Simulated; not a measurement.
Computed results, one entry a study.

```
! title: Ga2Re2B3, from a guessed structure to a relaxed one
! method: DFT, PBE, plane-wave PAW, files of the set soft_1, scalar-relativistic, no spin, cell and ions relaxed at zero pressure; PAW set soft_1
! program: unnamed code
! settings: cutoff 420 eV, 10×10×10 k-mesh, Fermi-Dirac occupations, smearing width 0.05 eV, PAW set soft 1
! cost: 1 run, 74 s in all on 4 threads of Intel Xeon Platinum 8488C (Sapphire Rapids), shared host (the runs of this entry)
! notes: Spin-orbit coupling is left out, which can matter for elements this heavy. The runs have no spin, and magnetism wasn’t tested.
! space group, relaxed: R-3m
! conventional cell: a = 2.982, b = 2.982, c = 31.625 Å; α = 90.0°, β = 90.0°, γ = 120.0°
! volume per atom: 11.60 Å³ (guess 8.89)
CELL_PARAMETERS angstrom
1.49087 0.86076 10.54166
-1.49087 0.86076 10.54166
0.00000 -1.72151 10.54166
ATOMIC_POSITIONS crystal
Re 0.95126 0.95126 0.95126
Re 0.04874 0.04874 0.04874
Ga 0.78377 0.78377 0.78377
Ga 0.21623 0.21623 0.21623
B 0.50000 0.50000 0.50000
B 0.66678 0.66678 0.66678
B 0.33322 0.33322 0.33322
```

[Logs are printed without paths, hosts, clocks, repeated set-up lines and the standing remarks that a program may print on its own settings, such as how far it seeks lower states.]

[Hosts, paths, dates, database ids (printed as entryN), source tags and the programs' standing remarks are cut or masked in the printed files.]
